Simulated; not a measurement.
# 1T-FeBrI bilayer, like faces together: dipole of the cell against applied field, fitted and tested on a withheld row

System: 1T-FeBrI bilayer, like faces together, 2 I, 2 Fe and 2 Br in the cell. Cell as run: a = 3.830, b = 3.830, c = 27.377 Å, angles 90.0, 90.0, 120.0°, 6 atoms. From the study “1T-FeBrI bilayer (like faces together) in a perpendicular field”.

Method: plane-wave DFT, PBE-D3(BJ), built-in PAW; response to a field along the normal, atoms held. The program's warnings: dispersion switch in reach and xc potential rough in thin density. There is no gap over 0.03 eV, with or without the field. Spin-orbit coupling is left out, which matters for the bands of elements this heavy.

Computed values, one withheld:

| applied field (V/Å) | dipole of the cell (e·Å) |
| --- | --- |
| -0.25 | -0.2026 |
| -0.03 | -0.0242 |
| 0 | 0.0002 |
| 0.03 | 0.0245 |
| 0.15 | 0.1218 |
| 0.25 | ? |

**Question.** Fit the rows given and predict the dipole of the cell at applied field = 0.25 V/Å.

**Law.** In a weak field the induced dipole is proportional to the field, so the points should lie on a straight line whose intercept is the permanent dipole. In symbols, p = c0 + c1 F, with dipole of the cell in e·Å.

**Fit.** Least squares on 5 rows: the means are -0.02 for F and -0.01606 for the value; the sums about the means are Sxx = 0.0848 and Sxy = 0.068775. So c1 = Sxy/Sxx = 0.811026 and c0 = -0.01606 − c1 × (-0.02) = 1.6052e-4.

| applied field (V/Å) | computed | fit | computed − fit |
| --- | --- | --- | --- |
| -0.25 | -0.2026 | -0.20260 | 0.00000 |
| -0.03 | -0.0242 | -0.02417 | -0.00003 |
| 0 | 0.0002 | 0.00016 | 0.00004 |
| 0.03 | 0.0245 | 0.02449 | 0.00001 |
| 0.15 | 0.1218 | 0.12181 | -0.00001 |

The slope, 0.811 e Å²/V, is the response of the cell; times 14.40 eV Å it is a polarisability volume α of 11.7 Å³. Over the cell's area of 12.71 Å², 4πα/A = 11.6 Å, which in a slab model is d (1 − 1/ε).

**Prediction.** At applied field = 0.25 V/Å the law predicts 0.20292 e·Å. The computed value is 0.2030 e·Å, 0.00008 above the prediction (under 0.1 % of it). The row lies beyond the fitted rows, so this is an extrapolation. The miss is 3.5 times the rms residual of the fit, 0.00002.

Measured cost of this study's runs, whether or not they are used above (PBE-D3(BJ), spin-polarised, FeIBr, 6 atoms, k-mesh 18×18×1, cutoff 420 eV), all on 4 threads of Intel Xeon Platinum 8488C (Sapphire Rapids), shared host:

| run | runs | wall time |
| --- | --- | --- |
| SCF, bands and DOS | 2 | 66 to 67 s each |
| SCF and bands | 4 | 54 to 57 s each |

[Hosts, paths, dates, database ids (printed as entryN), source tags and the programs' standing remarks are cut or masked in the printed files.]

[Maps of the electrostatic potential energy from the program leave out the sawtooth potential of an applied field or a dipole correction, so their vacuum need not be flat; planar profiles and work functions include it.]
